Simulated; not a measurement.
# NH3 on Pd(100), bridge start, 2x2 cell: work function, bands and core levels, part 3 of 3

What would XPS and UPS show for NH3 on Pd(100), bridge start, 2x2 cell? Spin–orbit coupling is left out of the bands throughout.

DFT, PBE, plane-wave PAW, scalar-relativistic; PAW set soft_1.

So far. Step 2 (The clean face): At the Fermi level the DOS is 12.29 states/eV a cell, and on the broadened curves Pd 4d holds 93 % of the total there. Step 4 (Bands by layer): The largest force component on a free atom is 0.036 eV/Å, a little over the usual target of 0.03 eV/Å. At the Fermi level the DOS is 44.59 states/eV a cell, and on the broadened curves Pd 4d holds 94 % of the total there.

## 9. Constant-energy maps

System of this step: H3Pd20N. The cell holds 24 atoms: 3 H, 1 N and 20 Pd. Cell: a = 5.572 Å, b = 5.572 Å, c = 24.910 Å, α = 90.0°, β = 90.0°, γ = 90.0°. It derives from Pd. How the cell was made: adsorbate; added: NH3; site: bridge; coverage 0.25 monolayer; cell: 2x2; on one face. Regions: ad, 4 atoms (3 H and 1 N); L1, 4 atoms (4 Pd); L2, 4 atoms (4 Pd); L3, 4 atoms (4 Pd); rest, 8 atoms (8 Pd). Vacuum lies along c.

Analysers record intensity over the zone at fixed energy, so the same weights are taken on a square grid of wave vectors.

input.yaml

```yaml
crystal:
  lattice:
    - [5.5720014357, 0.0, 0.0]
    - [0.0, 5.5720014357, 0.0]
    - [0.0, 0.0, 24.91]
  atoms:
    - { symbol: H, position: [0.6579977279, 5.2683e-05, 0.721997034] }
    - { symbol: H, position: [0.397899353, 0.1501687417, 0.7194957832] }
    - { symbol: H, position: [0.3979653429, 0.8498233483, 0.7194992258] }
    - { symbol: "N", position: [0.4871874458, 1.20074e-05, 0.7071443568] }
    - { symbol: Pd, position: [0.0002415945, -1.91e-08, 0.6151996579] }
    - { symbol: Pd, position: [0.5014669696, -1.7319e-06, 0.6204764429] }
    - { symbol: Pd, position: [0.000298148, 0.4999997555, 0.6171523023] }
    - { symbol: Pd, position: [0.5000305599, 0.4999995971, 0.6152155987] }
    - { symbol: Pd, position: [0.2509132056, 0.2492135525, 0.5381386335] }
    - { symbol: Pd, position: [0.7491420589, 0.2490483685, 0.5381400138] }
    - { symbol: Pd, position: [0.2509132834, 0.7507862976, 0.5381386258] }
    - { symbol: Pd, position: [0.7491418591, 0.7509515978, 0.5381400138] }
    - { symbol: Pd, position: [0.0, 0.0, 0.459253312] }
    - { symbol: Pd, position: [0.5, 0.0, 0.459253312] }
    - { symbol: Pd, position: [0.0, 0.5, 0.459253312] }
    - { symbol: Pd, position: [0.5, 0.5, 0.459253312] }
    - { symbol: Pd, position: [0.25, 0.25, 0.380168607] }
    - { symbol: Pd, position: [0.75, 0.25, 0.380168607] }
    - { symbol: Pd, position: [0.25, 0.75, 0.380168607] }
    - { symbol: Pd, position: [0.75, 0.75, 0.380168607] }
    - { symbol: Pd, position: [0.0, 0.0, 0.301083902] }
    - { symbol: Pd, position: [0.5, 0.0, 0.301083902] }
    - { symbol: Pd, position: [0.0, 0.5, 0.301083902] }
    - { symbol: Pd, position: [0.5, 0.5, 0.301083902] }
kpoints:
  mp_grid: { grid: [8, 8, 1] }
scf:
  occupations: { method: fermi_dirac, width: 0.05 }
  n_extra_bands: 23
hamiltonian:
  xc: pbe
  pseudopotentials: { kind: paw, paw: { folder: soft_1 } }
output:
  forces: true
  write_potential: true
  volumetric_format: []
  eigenstates:
    kpoints:
      - [-0.2397626, -0.2397626, 0.0]
      - [-0.0847922, -0.2397626, 0.0]
      - [0.070178, -0.2397626, 0.0]
      - [0.2251484, -0.2397626, 0.0]
      - [0.3801188, -0.2397626, 0.0]
      - [-0.464911, -0.2397626, 0.0]
      # [... 137 more points ...]
      - [-0.1549704, 0.0, 0.0]
      - [0.0, 0.0, 0.0]
    e_range: [-3.0, 1.5]
    unfold:
      supercell_matrix: [[2, 0, 0], [0, 2, 0], [0, 0, 1]]
      layers:
        axis: 3
        edges: [0.140506, 0.422119, 0.422219, 0.576576, 0.576676, 0.882573]
efield:
  axis: 3
  dipole_correction: true
```

Launch:

```console
$ dft run input.yaml --threads 8 --pin off --max-ram 40960MiB --backend cuda --events-out ev --progress --plain --runs-dir out
```

Run time: 20 s. Hardware: 1 × NVIDIA GB200 with 8 threads of Arm Neoverse V2, shared host; peak memory 9 GiB; 1.9 min of CPU time.

This step gave:

* free energy: -139885.6119 eV
* energy at zero smearing: -139885.4273 eV
* smearing term TS: 0.3692 eV
* Fermi energy: 5.304 eV

A(k, E = +0.00 eV), top over kx and ky. Zero: Fermi level; centre [0, 0, 0]; axes [1, 0, 0], [0, 1, 0].

Ten even steps from '_' (0.48 eV⁻¹) to '@' (1.71 eV⁻¹):
```
******%%..::__::%%::__::..%%******
**....++++++==..::..==++++++....**
**....++++++==..::..==++++++....**
%%++++@@..--__..@@..__--..@@++++%%
..++++..--__::::++::::__--..++++..
::++++--____..--**--..____--++++::
__====__::..__::++::__..::__====__
::......::--::==++==::--::......::
%%::::@@++**++++@@++++**++@@::::%%
::......::--::==++==::--::......::
__====__::..__::++::__..::__====__
::++++--____..--**--..____--++++::
..++++..--__::::++::::__--..++++..
%%++++@@..--__..@@..__--..@@++++%%
**....++++++==..::..==++++++....**
**....++++++==..::..==++++++....**
******%%..::__::%%::__::..%%******
```
Columns: kx (Å⁻¹) from -1.40 to 1.40; rows upwards: ky (Å⁻¹) from -1.40 to 1.40.

A(k, E = -0.50 eV), top over kx and ky. Zero: Fermi level; centre [0, 0, 0]; axes [1, 0, 0], [0, 1, 0].

Ten even steps from '_' (0.71 eV⁻¹) to '@' (2.33 eV⁻¹):
```
==%%%%++______..++..______++%%%%==
%%----%%__....==++==....__%%----%%
%%----%%__....======....__%%----%%
++%%%%++______..++..______++%%%%++
________::......==......::________
__....__..::__..==..__::..__....__
__....__..__**@@--@@**__..__....__
..====......@@++++++@@......====..
++++==++====--++##++--====++==++++
..====......@@++++++@@......====..
__....__..__**@@--@@**__..__....__
__....__..::__..==..__::..__....__
________::......==......::________
++%%%%++______..++..______++%%%%++
%%----%%__....======....__%%----%%
%%----%%__....==++==....__%%----%%
==%%%%++______..++..______++%%%%==
```
Columns: kx (Å⁻¹) from -1.40 to 1.40; rows upwards: ky (Å⁻¹) from -1.40 to 1.40.

Levels are drawn here with a half width of 0.1 eV, so heights of A(k,E) don't compare between steps with other widths.

In the map at +0.00 eV the intensity peaks 0.00 Å⁻¹ from the map's centre (the map runs past the first zone), and 93 % of the points pass 30 % of that peak; the grid step of 0.17 Å⁻¹ is coarse against sharp contours.

## 10. What came out

| Item | Value |
| --- | --- |
| work function | 2.65 eV (other face 5.09 eV) |
| change from the clean face | -2.43 eV |
| Pd 4d centre of the filled part above −10 eV, from the plotted curve, layer 1 | -2.04 eV |
| Pd 4d centre of the filled part above −10 eV, from the plotted curve, layer 3 | -2.51 eV |
| Pd core shifts among the listed atoms, from the last listed one | -0.31 to +0.03 eV |

In words: The Fermi level of NH3 on Pd(100), bridge start, 2x2 cell lies 2.65 eV (other face 5.09 eV) below the vacuum, a change of -2.43 eV from the clean face. Only the strongest levels a point were stored, too few to count surface states. The group slid 1.3 Å sideways from its starting site. After relaxation N4 stands 2.25 Å above the top layer, bonded to 1 Pd atom at 2.16 Å. The bare lower face differs from the lower face of the clean 1×1 slab by 0.01 eV, a measure of the error from mesh and slab. Core shifts by the Z+1 route: Pd -0.31 to +0.03 eV. Among the sites run, the most bound Pd 3d level is that of Pd6 (layer 1), bonded to 8 Pd and 1 N; the least bound, 0.34 eV shallower, that of Pd7 (layer 1), bonded to 8 Pd. At 21.2 eV the valence spectrum has its highest listed peaks within 10.8 eV at 0.3 eV (Pd 4d), 0.8 eV (Pd 4d), 2.4 eV (Pd 4d) and 3.9 eV (Pd 4d). At 1486.7 eV the valence spectrum has its highest listed peaks within 13 eV at 0.3 eV (Pd 4d), 0.8 eV (Pd 4d), 2.4 eV (Pd 4d) and 3.9 eV (Pd 4d). The shell named is the one with most of the intensity, cross sections included, not always the one with most states there. The run has no spin polarisation and ends without a clear gap; magnetic or distorted states weren't searched for. Spin–orbit coupling is left out, which matters for the heavy atoms here. The slab's own atoms span 8.0 Å, so bulk bands appear as a few quantum-well levels, and states of the two faces can mix.

[Logs are printed without paths, hosts, clocks, repeated set-up lines and the standing remarks that a program may print on its own settings, such as how far it seeks lower states.]

[Hosts, paths, dates, database ids (printed as entryN), source tags and the programs' standing remarks are cut or masked in the printed files.]

[Maps of the electrostatic potential energy from the program leave out the sawtooth potential of an applied field or a dipole correction, so their vacuum need not be flat; work functions include it.]
